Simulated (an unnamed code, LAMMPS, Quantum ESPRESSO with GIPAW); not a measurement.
# From 11B NMR to local structure in Si2B4Li6O13

The model is a borosilicate glass of 25 atoms, Si2B4Li6O13, relaxed by DFT. Its 11B parameters were calculated by GIPAW (PBE, shifts against BF3·OEt2), field gradients by PAW.

Simulated spectrum: 11B fast MAS, 7.05 T (96.3 MHz), central transition to second order, lines broadened by 1.2 ppm; rigid lattice, with dipolar and J couplings and satellite transitions left out.

(δ (ppm), intensity): (23.9, 0.00), (22.0, 0.00), (20.1, 0.00), (18.3, 0.00), (16.4, 0.07), (14.5, 0.04), (12.6, 0.03), (10.8, 0.05), (8.9, 0.06), (7.0, 0.06), (5.1, 0.05), (3.3, 0.04), (1.4, 0.05), (-0.5, 0.05), (-2.4, 0.11), (-3.9, 1.00), (-4.2, 0.85), (-6.1, 0.04), (-8.0, 0.03), (-9.9, 0.03), (-11.7, 0.03), (-13.6, 0.04), (-15.5, 0.03), (-17.4, 0.01), (-19.2, 0.01), (-21.1, 0.00), (-23.0, 0.00), (-24.9, 0.00), (-26.7, 0.00), (-28.6, 0.00), (-30.5, 0.00), (-32.4, 0.00), (-34.2, 0.00), (-36.1, 0.00), (-38.0, 0.00), (-39.9, 0.00), (-41.6, 0.00)

Well-separated maxima, weaker and overlapping ones left out (ppm: height): -3.9: 1.00.

```tsv
line	δ_iso (ppm)	span on the shift scale (ppm)	|C_Q| (MHz)	η_Q
1	22.8	5.2	2.54	0.03
2	17.2	20.4	2.77	0.12
3	-3.3	15.4	0.39	0.88
4	-3.4	16.0	0.45	0.63
```

Which structural unit stands behind each line?

In the model: B[3]: lines 1, 2; B[4]: lines 3, 4. The classes stand apart in shift or in quadrupolar coupling.

```tsv
atom	surroundings	further	mean bond (Å)	bridge angle (°)	δ_iso (ppm)
B6	B[3]	-	1.389	-	22.8
B3	B[3]	next 2 B, 1 Si	1.374	128	17.2
B5	B[4]	next 2 B, 2 Si	1.478	142	-3.3
B4	B[4]	next 2 B, 2 Si	1.481	142	-3.4
```

Higher coordination shields B: the mean shift drops by 23 ppm for each further neighbour. Planar BO3 has the far larger coupling (P_Q 2.7 against 0.5 MHz), which broadens its line and pulls it towards the narrow BO4 line, the more so the weaker the magnet. A cell this small, quenched at 20 K/ps, samples local units but gives no reliable shares of them. Strain and the lack of motion tend to raise the couplings of tetrahedral and modifier sites above measured ones. The k mesh (2×2×2, shifted) is coarse and was not converged for this cell. The reference line of 11B has a scatter of 0.19 ppm.

Measured cost of this study's runs, whether or not they are used above (PBE, Li6Si2B4O13, 25 atoms, k-mesh 2×2×2), on shared hosts:

| program | run | cutoff | hardware | wall time |
| --- | --- | --- | --- | --- |
| unnamed code | SCF and fields at the nuclei | 420 eV | 4 threads of Arm Neoverse V1 | 4.8 s |

Each time is that of one step. Some steps read the files of earlier runs, which need not all be listed here.

[Logs are printed without paths, hosts, clocks, repeated set-up lines and the standing remarks that a program may print on its own settings, such as how far it seeks lower states.]

[Hosts, paths, dates, database ids (printed as entryN), source tags and the programs' standing remarks are cut or masked in the printed files.]

[Where a shifted k mesh is named, it is that of the shielding runs; field gradients and relaxations by the unnamed code can have run on the unshifted mesh.]

[This study's Quantum ESPRESSO runs used a patched development version (8.0dev).]
